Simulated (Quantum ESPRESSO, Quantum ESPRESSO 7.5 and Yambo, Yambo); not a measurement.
## Excitons of WSe2 on ever denser meshes

Aim: follow the lowest exciton of WSe2 as the mesh is refined.

Program: Quantum ESPRESSO 7.5 and Yambo 5.3.0. Level of theory: PBE and many-body steps on it, plane waves. Results are calculated unless marked as measured.

## Step 1: The starting structure

The cell holds 3 atoms: 1 W and 2 Se. Cell: a = 3.322 Å, b = 3.322 Å, c = 16.000 Å, α = 90.0°, β = 90.0°, γ = 120.0°. Vacuum lies along c.

The structure was relaxed with PBE. The runs that relaxed it are not among those shown. Spin-orbit coupling is left out unless a step names it.

## Step 2: Empty states on the mesh, 6×6×1 mesh, 102 bands

This step: Quantum ESPRESSO 7.5; DFT, PBE, plane waves, norm-conserving pseudopotentials.

The sums over transitions need many empty states on a uniform mesh; this step solves for them.

The input, pw.in:

```
&control
  calculation = 'nscf'
  prefix = 'x'
  outdir = 'o'
  pseudo_dir = 'pseudo'
/
&system
  ibrav = 0
  nat = 3
  ntyp = 2
  ecutwfc = 104.0
  nbnd = 102
  force_symmorphic = .true.
/
&electrons
  conv_thr = 1e-9
  electron_maxstep = 80
  diago_full_acc = .true.
  diago_thr_init = 5e-6
/
ATOMIC_SPECIES
  W 183.84 W.upf
  Se 78.971 Se.upf
CELL_PARAMETERS angstrom
  3.3222559207 -0.0000000002 0.0000000000
  -1.6611279602 2.8771580253 0.0000000000
  0.0000000000 0.0000000000 16.0000000000
ATOMIC_POSITIONS crystal
  W 0.3333333333 0.6666666667 0.5000000000
  Se 0.6666666667 0.3333333333 0.6049054918
  Se 0.6666666667 0.3333333333 0.3950945082
K_POINTS automatic
  6 6 1 0 0 0
```

Run with:

```console
OMP_NUM_THREADS=1 mpirun -n 8 pw.x -nk 4 -in pw.in > pw.out
```

Log:

```text
Program PWSCF v.7.5 starts

     This program is part of the open-source Quantum ESPRESSO suite
     for quantum simulation of materials; please cite
         "P. Giannozzi et al., J. Phys.:Condens. Matter 21 395502 (2009);
         "P. Giannozzi et al., J. Phys.:Condens. Matter 29 465901 (2017);
         "P. Giannozzi et al., J. Chem. Phys. 152 154105 (2020);
     in publications or presentations arising from this work. More details at

     Atomic positions and unit cell read from directory:
     o/x.save/

     Message from routine setup:
[...]
29.4519  29.5131  29.5270  30.2912  30.5171  30.5735  31.0525  31.2068
    31.6869  31.9543  32.6840  32.7152  32.9301  33.6009  33.7085  33.7964
    33.9029  34.8369  35.2598  35.5557  35.6648  36.4219

          k =-0.0000-0.5774 0.0000 ( 18536 PWs)   bands (ev):

     [... further k-points ...]

     highest occupied, lowest unoccupied level (ev):     2.3671    3.9104

     XML data file, pseudopotentials, collected wavefunctions

=------------------------------------------------------------------------------=
   JOB DONE.
=------------------------------------------------------------------------------=
```

It took 22 s on 8 MPI ranks of Arm Neoverse V2, shared host; peak memory 1.2 GiB; 2.9 min of CPU time.

Numbers from this step:

| Item | Value |
| --- | --- |
| gap | 1.543 eV |
| k of the valence top | 0.3333, 0.3333, 0 |
| k of the conduction bottom | 0.3333, 0.3333, 0 |
| least direct gap | 1.543 eV |
| k points computed | 7 |
| lowest point of the top converged band, above the valence top | 31.69 eV |

On this mesh the gap is 1.543 eV.

The density comes from a self-consistent run that is not shown.

## Step 3: Conversion and set-up

This step: Yambo 5.3.0; conversion and set-up on PBE, plane waves, norm-conserving pseudopotentials.

The states are converted to the many-body program's format and the q mesh is built.

Run with:

```console
(cd o/x.save; p2y > p2y.log; mv SAVE ../..); yambo > setup.log
```

Log:

```text
 Yambo, version 5.3.0

 [02] CORE Variables Setup
 =========================

  [02.01] Unit cells
  ==================

  Cell kind             :  HCP
  Atoms in the cell     :  W  Se
  number of W  atoms    :  1
  number of Se atoms    :  2

  List of atomic masses
  Mass of W     :  183.8400
  Mass of Se    :  78.97100

  List of atomic coordinates    : [cc]
  W1       : -0.12494E-09   3.6247       15.118      order 1
  Se1       :   3.13908   1.81235  18.28969  order 2
  Se2       :   3.13908   1.81235  11.94593  order 3

[...]
BZ  Q-points                                      :   36

 K/Q-points units:
 rlu = crystal or reduced units; cc = cartesian coordinates; iku = interal k-units

 Q [1]          [rlu]:  0.000000  0.000000  0.000000
 Q [2]          [rlu]: -0.22416E-16  0.16667       0.0000
 Q [3]          [rlu]: -0.44832E-16  0.33333       0.0000
 Q [4]          [rlu]:  0.67248E-16 -0.50000       0.0000
 Q [5]          [rlu]:  0.166667  0.166667  0.000000
 Q [6]          [rlu]:  0.166667  0.333333  0.000000
 Q [7]          [rlu]:  0.333333  0.333333  0.000000

  [03.01] X indexes
  =================

   [03.01.01] Sigma indexes
   ========================

 [06] Game Over & Game summary
```

## Step 4: Screening and self-energy, 6×6×1 mesh, 102 bands, screening to 108.8 eV

Now the one-shot GW correction: screening in the RPA, then the self-energy of the levels asked for.

This step: G0W0 on PBE, plane waves, norm-conserving pseudopotentials.

The input, gw1.in:

```
HF_and_locXC
gw0
dyson
ppa
em1d
rim_cut
rim_w
RandQpts= 3000000
RandGvec= 100 RL
CUTGeo= "slab z"
RandGvecW= 9 RL
EXXRLvcs= 104 Ry
VXCRLvcs= 416 Ry
Chimod= "HARTREE"
% BndsRnXp
 1 | 102 |
%
NGsBlkXp= 8 Ry
% LongDrXp
 1 | 1 | 0 |
%
% GbndRnge
 1 | 102 |
%
DysSolver= "n"
ExtendOut
PPAPntXp= 27.21138 eV
% QPkrange
 7 | 7 | 30 | 33 |
 1 | 1 | 30 | 33 |
%
```

Run with:

```console
OMP_NUM_THREADS=2 mpirun -n 4 yambo -F gw1.in -J gw1 -C gw1 > gw1.log
```

Log:

```text
 Yambo, version 5.3.0

 [02] CORE Variables Setup
 =========================

  [... cell, symmetries and grids as in the set-up ...]

  [02.05] Energies & Occupations
  ==============================

  [X] === General ===
  [X] Electronic Temperature                        :  0.000000  0.000000 [eV K]
  [X] Bosonic    Temperature                        :  0.000000  0.000000 [eV K]
  [X] Finite Temperature mode                       : no
  [X] El. density                                   :  0.40539E+24 [cm-3]
[...]
QP @ state[ 1 ] b range                          :   30   33
  QP @ state[ 2 ] K range                          :   7   7
  QP @ state[ 2 ] b range                          :   30   33
  GF energies kind                                 : Perdew, Burke & Ernzerhof(X)+Perdew, Burke & Ernzerhof(C)
  GF WF`s kind                                     : Perdew, Burke & Ernzerhof(X)+Perdew, Burke & Ernzerhof(C)
  Xs energies kind                                 : Perdew, Burke & Ernzerhof(X)+Perdew, Burke & Ernzerhof(C)
  Xs WF`s kind                                     : Perdew, Burke & Ernzerhof(X)+Perdew, Burke & Ernzerhof(C)

 [14] Game Over & Game summary
```

Numbers from this step:

| Item | Value |
| --- | --- |
| G0W0 gap on the points computed | 2.446 eV |
| starting gap on the mesh | 1.543 eV |
| k of the valence top | 0.3333, 0.3333, 0 |
| k of the conduction bottom | 0.3333, 0.3333, 0 |
| least direct G0W0 gap on the computed points | 2.446 eV |

The gap on the mesh goes from 1.54 eV to 2.45 eV, a correction of +0.90 eV.

The gap opens by 0.903 eV; the next steps shift the empty bands rigidly by 0.903 eV.

## Step 5: Empty states on the mesh, 6×6×1 mesh, 49 bands

This step: Quantum ESPRESSO 7.5; DFT, PBE, plane waves, norm-conserving pseudopotentials.

pw.in, as its differences from that of step 2:

```diff
@@ -11,3 +11,3 @@
   ecutwfc = 104.0
-  nbnd = 102
+  nbnd = 49
   force_symmorphic = .true.
```

Run with:

```console
OMP_NUM_THREADS=1 mpirun -n 8 pw.x -nk 4 -in pw.in > pw.out
```

Log:

```text
[banner, memory and clock lines left out]
Program PWSCF v.7.5 starts

     Atomic positions and unit cell read from directory:
     o/x.save/

     Message from routine setup:
     using ibrav=0 with symmetry is DISCOURAGED, use correct ibrav instead

     bravais-lattice index     =            0
     lattice parameter (alat)  =       6.2782  a.u.
     unit-cell volume          =    1032.0801 (a.u.)^3
     number of atoms/cell      =            3
     number of atomic types    =            2
     number of electrons       =        62.00
[...]
-205.5206-205.5206-145.0171-145.0171-145.0171-145.0171-144.9735-144.9735
[...]
16.3736

          k = 0.0000 0.3849 0.0000 ( 18462 PWs)   bands (ev):

  -205.5206-205.5206-145.0172-145.0172-145.0171-145.0171-144.9735-144.9735
[...]
4.6052   5.5394   6.5064   8.1321   8.6044   8.8775   9.6026  10.1677
    11.3497  11.8055  13.1682  13.2582  14.0624  14.2187  15.1214  15.4464
    15.5721

          k =-0.0000-0.5774 0.0000 ( 18536 PWs)   bands (ev):

     [... further k-points ...]

     highest occupied, lowest unoccupied level (ev):     2.3671    3.9104

     XML data file, pseudopotentials, collected wavefunctions
```

Run time: 7.9 s. Hardware: 8 MPI ranks; peak memory 0.86 GiB.

Numbers from this step:

```
gap                                                           : 1.543 eV
k of the valence top                                          : 0.3333, 0.3333, 0
k of the conduction bottom                                    : 0.3333, 0.3333, 0
least direct gap                                              : 1.543 eV
k points computed                                             : 7
lowest point of the top converged band, above the valence top : 12.55 eV
```

On this mesh the gap is 1.543 eV.

## Step 6: Conversion and set-up

This step: Yambo 5.3.0; conversion and set-up on PBE, plane waves, norm-conserving pseudopotentials.

Run with:

```console
(cd o/x.save; p2y > p2y.log; mv SAVE ../..); yambo > setup.log
```

Log:

```text
 Yambo, version 5.3.0

 [02] CORE Variables Setup
 =========================

  [02.01] Unit cells
  ==================

  Cell kind             :  HCP
  Atoms in the cell     :  W  Se
  number of W  atoms    :  1
  number of Se atoms    :  2

  List of atomic masses
  Mass of W     :  183.8400
  Mass of Se    :  78.97100

  List of atomic coordinates    : [cc]
  W1       : -0.12494E-09   3.6247       15.118      order 1
  Se1       :   3.13908   1.81235  18.28969  order 2
  Se2       :   3.13908   1.81235  11.94593  order 3

[...]
BZ  Q-points                                      :   36

 K/Q-points units:
 rlu = crystal or reduced units; cc = cartesian coordinates; iku = interal k-units

 Q [1]          [rlu]:  0.000000  0.000000  0.000000
 Q [2]          [rlu]: -0.22416E-16  0.16667       0.0000
 Q [3]          [rlu]: -0.44832E-16  0.33333       0.0000
 Q [4]          [rlu]:  0.67248E-16 -0.50000       0.0000
 Q [5]          [rlu]:  0.166667  0.166667  0.000000
 Q [6]          [rlu]:  0.166667  0.333333  0.000000
 Q [7]          [rlu]:  0.333333  0.333333  0.000000

  [03.01] X indexes
  =================

   [03.01.01] Sigma indexes
   ========================

 [06] Game Over & Game summary
```

[end of part 1 of 5]

[Paths, hosts, dates, memory and timing lines, banners, echoed tables and standing remarks are left out of the program output.]

[Logs are printed without paths, hosts, clocks, repeated set-up lines and the standing remarks that a program may print on its own settings, such as how far it seeks lower states.]

[Runs of the session that timed out or met a known fault of the program may be left out.]

[Hosts, paths, dates, database ids (printed as entryN), source tags and the programs' standing remarks are cut or masked in the printed files.]
